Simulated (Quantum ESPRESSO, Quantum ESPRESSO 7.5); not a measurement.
# 1T-PtSe2, 1 layer: a series in biaxial strain

Aim: how the results for 1T-PtSe2, 1 layer change with biaxial strain.

Method: plane-wave DFT, PBE, GBRV ultrasoft pseudopotentials, in Quantum ESPRESSO 7.5.

## (1) The structure

The cell holds 3 atoms: 2 Se and 1 Pt. Cell: a = 3.750 Å, b = 3.750 Å, c = 17.268 Å, α = 90.0°, β = 90.0°, γ = 120.0°. It derives from PtSe2. Vacuum lies along c.

Set-up: Cell and atoms are first relaxed; each strained cell is then held and the atoms relax in it. A periodic run with 15 Å of vacuum in the starting cell gives the vacuum levels, and bands follow along a path. The bands are repeated with spin-orbit coupling and fully relativistic files.

Members -2, -1, 0, 1 and 2 took the same steps and show in the table alone.

## (2) Relaxing cell and ions of the reference

What the set-up leaves free in this member is relaxed.

ref.relax.in

```
&control
  prefix = 'ref.relax'
  outdir = './out'
  pseudo_dir = './pseudo'
  nstep = 80
  forc_conv_thr = 0.0004
  calculation = 'vc-relax'
  etot_conv_thr = 1e-06
/
&system
  ibrav = 0
  nat = 3
  ntyp = 2
  ecutwfc = 50
  ecutrho = 250
  occupations = 'smearing'
  smearing = 'fd'
  degauss = 0.004
/
&electrons
  conv_thr = 1e-09
  mixing_beta = 0.4
  electron_maxstep = 120
  mixing_mode = 'plain'
/
&ions
/
&cell
  cell_dofree = '2Dxy'
  press_conv_thr = 0.3
/
ATOMIC_SPECIES
  Se  78.9710  se_pbe_v1.uspp.F.UPF
  Pt  195.0840  pt_pbe_v1.4.uspp.F.UPF
CELL_PARAMETERS angstrom
  3.75000000000000 0.00000000000000 0.00000000000000
  -1.87500000000000 3.24759526419164 0.00000000000000
  0.00000000000000 0.00000000000000 17.26771779549397
ATOMIC_POSITIONS crystal
  Se  0.666666666700 0.333333333300 0.434336493613
  Pt  0.000000000000 0.000000000000 0.500000000000
  Se  0.333333333300 0.666666666700 0.565663506387
K_POINTS automatic
  12 12 1 0 0 0
```

Started as:

```
$ OMP_NUM_THREADS=1 mpirun -n 4 pw.x -nk 4 -in ref.relax.in > ref.relax.out
```

The program printed:

```text
Program PWSCF v.7.5 starts
[citation notice left out]

     Parallel version (MPI & OpenMP), running on       4 processor cores
     Number of MPI processes:                 4
     Threads/MPI process:                     1

     MPI processes distributed on     1 nodes
[...]
Current dimensions of program PWSCF are:
     Max number of different atomic species (ntypx) = 10
     Max number of k-points (npk) =  40000
     Max angular momentum in pseudopotentials (lmaxx) =  4
     Message from routine setup:
     using ibrav=0 with symmetry is DISCOURAGED, use correct ibrav instead

     K-points division:     npool     =       4
     Subspace diagonalization in iterative solution of the eigenvalue problem:
     a serial algorithm will be used

     G-vector sticks info
     --------------------
     sticks:   dense  smooth     PW     G-vecs:    dense   smooth      PW
     Sum         859     685    199                94659    67707   10813

     Using Slab Decomposition

     bravais-lattice index     =            0
     lattice parameter (alat)  =       7.0865  a.u.
     unit-cell volume          =    1419.1383 (a.u.)^3
     number of atoms/cell      =            3
     number of atomic types    =            2
     number of electrons       =        28.00
     number of Kohn-Sham states=           18
     kinetic-energy cutoff     =      50.0000  Ry
     charge density cutoff     =     250.0000  Ry
     scf convergence threshold =      1.0E-09
     mixing beta               =       0.4000
     number of iterations used =            8  plain     mixing
     energy convergence thresh.=      1.0E-06
     force convergence thresh. =      4.0E-04
     press convergence thresh. =      3.0E-01
     Exchange-correlation=  SLA  PW   PBX  PBC
                           (   1   4   3   4   0   0   0)
     nstep                     =           80

     celldm(1)=   7.086473  celldm(2)=   0.000000  celldm(3)=   0.000000
     celldm(4)=   0.000000  celldm(5)=   0.000000  celldm(6)=   0.000000

     crystal axes: (cart. coord. in units of alat)
               a(1) = (   1.000000   0.000000   0.000000 )
               a(2) = (  -0.500000   0.866025   0.000000 )
               a(3) = (   0.000000   0.000000   4.604725 )

     reciprocal axes: (cart. coord. in units 2 pi/alat)
               b(1) = (  1.000000  0.577350 -0.000000 )
               b(2) = (  0.000000  1.154701  0.000000 )
               b(3) = (  0.000000 -0.000000  0.217168 )

     PseudoPot. # 1 for Se read from file:
     ./pseudo/se_pbe_v1.uspp.F.UPF
     Pseudo is Ultrasoft + core correction, Zval =  6.0
     Generated by new atomic code, or converted to UPF format
     Using radial grid of  877 points,  6 beta functions with:
                l(1) =   0
                l(2) =   0
                l(3) =   1
                l(4) =   1
                l(5) =   2
                l(6) =   2
     Q(r) pseudized with  8 coefficients,  rinner =    1.300   1.300   1.300
                                                       1.300   1.300

     PseudoPot. # 2 for Pt read from file:
     ./pseudo/pt_pbe_v1.4.uspp.F.UPF
     Pseudo is Ultrasoft + core correction, Zval = 16.0
     Generated by new atomic code, or converted to UPF format
     Using radial grid of  985 points,  6 beta functions with:
                l(1) =   0
                l(2) =   0
                l(3) =   1
                l(4) =   1
                l(5) =   2
                l(6) =   2
     Q(r) pseudized with  8 coefficients,  rinner =    1.300   1.300   1.300
                                                       1.300   1.300

     atomic species   valence    mass     pseudopotential
     Se                6.00    78.97100     Se( 1.00)
     Pt               16.00   195.08400     Pt( 1.00)

     12 Sym. Ops., with inversion, found

   Cartesian axes

     site n.     atom                  positions (alat units)
         1        Se     tau(   1) = (   0.5000000   0.2886751   2.0000000  )
         2        Pt     tau(   2) = (   0.0000000   0.0000000   2.3023624  )
         3        Se     tau(   3) = (  -0.0000000   0.5773503   2.6047247  )

     number of k points=    19  Fermi-Dirac smearing, width (Ry)=  0.0040
                       cart. coord. in units 2pi/alat
        k(    1) = (   0.0000000   0.0000000   0.0000000), wk =   0.0138889
        k(    2) = (   0.0000000   0.0962250   0.0000000), wk =   0.0833333
        k(    3) = (   0.0000000   0.1924501   0.0000000), wk =   0.0833333
        k(    4) = (   0.0000000   0.2886751   0.0000000), wk =   0.0833333
        k(    5) = (   0.0000000   0.3849002   0.0000000), wk =   0.0833333
        k(    6) = (   0.0000000   0.4811252   0.0000000), wk =   0.0833333
        k(    7) = (   0.0000000  -0.5773503   0.0000000), wk =   0.0416667
        k(    8) = (   0.0833333   0.1443376   0.0000000), wk =   0.0833333
        k(    9) = (   0.0833333   0.2405626   0.0000000), wk =   0.1666667
        k(   10) = (   0.0833333   0.3367877   0.0000000), wk =   0.1666667
[...]
k(   19) = (   0.3333333   0.5773503   0.0000000), wk =   0.0277778

     Dense  grid:    94659 G-vectors     FFT dimensions: (  36,  36, 180)

     Smooth grid:    67707 G-vectors     FFT dimensions: (  32,  32, 150)

     Estimated max dynamical RAM per process >     157.20 MB

     Estimated total dynamical RAM >     559.48 MB

     Initial potential from superposition of free atoms

     starting charge      27.4998, renormalised to      28.0000

     negative rho (up, down):  1.842E-01 0.000E+00
     Starting wfcs are   20 randomized atomic wfcs

     total cpu time spent up to now is        1.5 secs

     per-process dynamical memory:    78.2 Mb

     Self-consistent Calculation

     iteration #  1     ecut=    50.00 Ry     beta= 0.40
     Davidson diagonalization with overlap
     ethr =  1.00E-02,  avg # of iterations =  5.5

     negative rho (up, down):  1.727E-01 0.000E+00

     total cpu time spent up to now is        3.2 secs

     total energy              =    -297.24452098 Ry
     estimated scf accuracy    <       1.94919529 Ry

     iteration #  2     ecut=    50.00 Ry     beta= 0.40
[...]
negative rho (up, down):  1.745E-01 0.000E+00

[...]
total energy              =    -297.80849415 Ry
     estimated scf accuracy    <       1.07511458 Ry

     iteration #  3     ecut=    50.00 Ry     beta= 0.40
[...]
negative rho (up, down):  1.722E-01 0.000E+00

[...]
NEW-OLD atomic charge density approx. for the potential
     New effective cutoffs (rho, wfc):  249.56   49.89

     negative rho (up, down):  1.710E-01 0.000E+00

     total cpu time spent up to now is       34.4 secs

     per-process dynamical memory:    82.0 Mb

     Self-consistent Calculation

     iteration #  1     ecut=    50.00 Ry     beta= 0.40
     Davidson diagonalization with overlap
     ethr =  1.00E-06,  avg # of iterations = 10.5

     negative rho (up, down):  1.709E-01 0.000E+00

     total cpu time spent up to now is       37.4 secs

     total energy              =    -297.98439879 Ry
     estimated scf accuracy    <       0.00040698 Ry

[...]
iteration #  8     ecut=    50.00 Ry     beta= 0.40
[...]
negative rho (up, down):  1.709E-01 0.000E+00

[...]
End of self-consistent calculation

[...]
the Fermi energy is    -0.5083 ev

!    total energy              =    -297.98446537 Ry
     estimated scf accuracy    <          8.2E-11 Ry
     smearing contrib. (-TS)   =      -0.00000017 Ry
     internal energy E=F+TS    =    -297.98446521 Ry

     The total energy is F=E-TS. E is the sum of the following terms:
     one-electron contribution =    -847.11170306 Ry
     hartree contribution      =     427.28093442 Ry
     xc contribution           =    -116.25362694 Ry
     ewald contribution        =     238.09993037 Ry

     convergence has been achieved in   8 iterations

     negative rho (up, down):  1.709E-01 0.000E+00

     Forces acting on atoms (cartesian axes, Ry/au):

     atom    1 type  1   force =     0.00000000    0.00000000   -0.02316968
     atom    2 type  2   force =     0.00000000    0.00000000    0.00000000
     atom    3 type  1   force =     0.00000000    0.00000000    0.02316968

     Total force =     0.032767     Total SCF correction =     0.000013

     Computing stress (Cartesian axis) and pressure

     negative rho (up, down):  1.709E-01 0.000E+00
          total   stress  (Ry/bohr**3)                   (kbar)     P=        5.30
   0.00001751  -0.00000000   0.00000000            2.58       -0.00        0.00
  -0.00000000   0.00001751   0.00000000           -0.00        2.58        0.00
   0.00000000   0.00000000   0.00007299            0.00        0.00       10.74

     Energy error            =      8.2E-03 Ry
     Gradient error          =      2.3E-02 Ry/Bohr
     Cell gradient error     =      2.6E+00 kbar

     number of scf cycles    =   3
     number of bfgs steps    =   2

     enthalpy           old  =    -297.9762324379 Ry
     enthalpy           new  =    -297.9844653742 Ry

     CASE: enthalpy          _new < enthalpy          _old

     new trust radius        =       0.0645165679 bohr
     new conv_thr            =       0.0000000006 Ry

     new unit-cell volume =   1460.85242 a.u.^3 (   216.47599 Ang^3 )
     density =      2.70798 g/cm^3

CELL_PARAMETERS (angstrom)
   3.804714591   0.000000000   0.000000000
  -1.902357295   3.294979490   0.000000000
   0.000000000   0.000000000  17.267717795

ATOMIC_POSITIONS (crystal)
Se               0.6666666667        0.3333333333        0.4268973949
Pt              -0.0000000000        0.0000000000        0.5000000000
Se               0.3333333333        0.6666666667        0.5731026051

[...]
NEW-OLD atomic charge density approx. for the potential
     New effective cutoffs (rho, wfc):  249.51   49.88

     negative rho (up, down):  1.708E-01 0.000E+00

     total cpu time spent up to now is       50.5 secs

     per-process dynamical memory:    82.0 Mb

[...]
!    total energy              =    -297.98624253 Ry
[...]
Total force =     0.008182     Total SCF correction =     0.000016
[...]
number of bfgs steps    =   3
[...]
new trust radius        =       0.0169768196 bohr
[...]
!    total energy              =    -297.98646928 Ry
[...]
Total force =     0.003611     Total SCF correction =     0.000017
[...]
number of bfgs steps    =   4
[...]
new trust radius        =       0.0186745016 bohr
[...]
!    total energy              =    -297.98676581 Ry
[...]
Total force =     0.000018     Total SCF correction =     0.000011
[...]
number of bfgs steps    =   5
[...]
new trust radius        =       0.0280117524 bohr
[...]
!    total energy              =    -297.98716886 Ry
[...]
Total force =     0.003139     Total SCF correction =     0.000004
[...]
number of bfgs steps    =   6
[...]
new trust radius        =       0.0420176286 bohr
[...]
!    total energy              =    -297.98752780 Ry
[...]
Total force =     0.004371     Total SCF correction =     0.000009
[...]
number of bfgs steps    =   7
[...]
new trust radius        =       0.0283299362 bohr
[...]
!    total energy              =    -297.98763399 Ry
[...]
Total force =     0.002484     Total SCF correction =     0.000006
[...]
number of bfgs steps    =   8
[...]
new trust radius        =       0.0037547362 bohr
[...]
!    total energy              =    -297.98764572 Ry
[...]
Total force =     0.000836     Total SCF correction =     0.000005
[...]
number of bfgs steps    =   9
[...]
new trust radius        =       0.0030426995 bohr
[...]
!    total energy              =    -297.98764739 Ry
[...]
Total force =     0.000022     Total SCF correction =     0.000003
[...]
number of bfgs steps    =  10
[...]
new trust radius        =       0.0003284892 bohr
[...]
Self-consistent Calculation

     iteration #  1     ecut=    50.00 Ry     beta= 0.40
     Davidson diagonalization with overlap
     ethr =  1.00E-06,  avg # of iterations =  2.0

     Threshold (ethr) on eigenvalues was too large:
     Diagonalizing with lowered threshold

     Davidson diagonalization with overlap
     ethr =  3.80E-11,  avg # of iterations =  5.4

     negative rho (up, down):  1.719E-01 0.000E+00

     total cpu time spent up to now is      172.2 secs

     total energy              =    -297.98764741 Ry
     estimated scf accuracy    <          2.4E-09 Ry

[...]
iteration #  5     ecut=    50.00 Ry     beta= 0.40
[...]
negative rho (up, down):  1.719E-01 0.000E+00

[...]
End of self-consistent calculation

          k = 0.0000 0.0000 0.0000 (  8371 PWs)   bands (ev):

   -53.8359 -53.8359 -53.7658 -15.0691 -13.2922  -6.1608  -6.1608  -6.1220
    -3.9237  -3.9237  -2.3360  -1.7043  -1.1511  -1.1511   1.8070   1.8070
     3.3257   4.1167

          k =-0.0000 0.0963 0.0000 (  8397 PWs)   bands (ev):

   -53.8366 -53.8361 -53.7657 -14.9962 -13.2982  -6.1710  -6.1160  -6.0500
    -4.0266  -3.9784  -2.5905  -1.5755  -1.1888  -1.1490   1.3243   1.6969
     3.5672   4.2479

          k =-0.0000 0.1927 0.0000 (  8424 PWs)   bands (ev):

   -53.8386 -53.8366 -53.7654 -14.7869 -13.3161  -6.1779  -5.9964  -5.8495
    -4.4023  -4.0914  -3.0478  -1.3434  -1.2885  -1.2232   0.5109   1.4985
     4.0658   4.5247

          k =-0.0000 0.2890 0.0000 (  8462 PWs)   bands (ev):

   -53.8412 -53.8372 -53.7650 -14.4717 -13.3445  -6.1679  -5.8499  -5.6383
    -4.9401  -4.1476  -3.3062  -1.7148  -1.5036  -1.3362   0.2496   1.
[key lines of the parts left out:]
the Fermi energy is    -0.4144 ev
convergence has been achieved in   7 iterations
```

Run time: 3.5 min. Hardware: 4 MPI ranks of Arm Neoverse V1, shared host; peak memory 0.69 GiB; 14 min of CPU time.

Step by step:

```tsv
step	energy less that of the first step (eV)	largest force (eV/Å)	volume (Å³)
1	0.0000	2.1821	210.29
2	-0.2070	1.3640	213.03
3	-0.3190	0.5957	215.46
4	-0.3432	0.1488	216.48
5	-0.3462	0.0656	216.18
6	-0.3503	0.0003	215.37
7	-0.3558	0.0571	213.80
8	-0.3606	0.0795	211.44
9	-0.3621	0.0452	209.85
10	-0.3623	0.0152	209.72
11	-0.3623	0.0004	209.78
12	-0.3623	0.0000	209.80
13	-0.3622	0.0000	209.80
```

```tsv
cell as run	before	after	change
a (Å)	3.750	3.746	-0.1 %
b (Å)	3.750	3.746	-0.1 %
```

The atoms that moved most (Å, along periodic axes as changes of fractional coordinates times the final cell, across vacuum about the mean position):

```tsv
atom	dx	dy	dz	length
Se1	0.000	0.000	-0.174	0.174
Se3	0.000	0.000	0.174	0.174
```

The relaxed structure:

```
CELL_PARAMETERS angstrom
3.74555 0.00000 0.00000
-1.87277 3.24374 0.00000
0.00000 0.00000 17.26772
ATOMIC_POSITIONS crystal
Se 0.66667 0.33333 0.42424
Pt 0.00000 0.00000 0.50000
Se 0.33333 0.66667 0.57576
```

 The last row is no step: it is a fresh SCF in the final cell with a new plane-wave basis, +0 meV from the row before.

Numbers from this step:

```
free energy  : -4054.3285 eV
Fermi energy : -0.4149 eV
```

(Part 1 of 7 ends here.)

[Logs are printed without paths, hosts, clocks, repeated set-up lines and the standing remarks that a program may print on its own settings, such as how far it seeks lower states.]

[Hosts, paths, dates, database ids (printed as entryN), source tags and the programs' standing remarks are cut or masked in the printed files.]

[Maps of the electrostatic potential energy from the unnamed code leave out the sawtooth potential of an applied field or a dipole correction, so their vacuum need not be flat; planar profiles and work functions include it.]
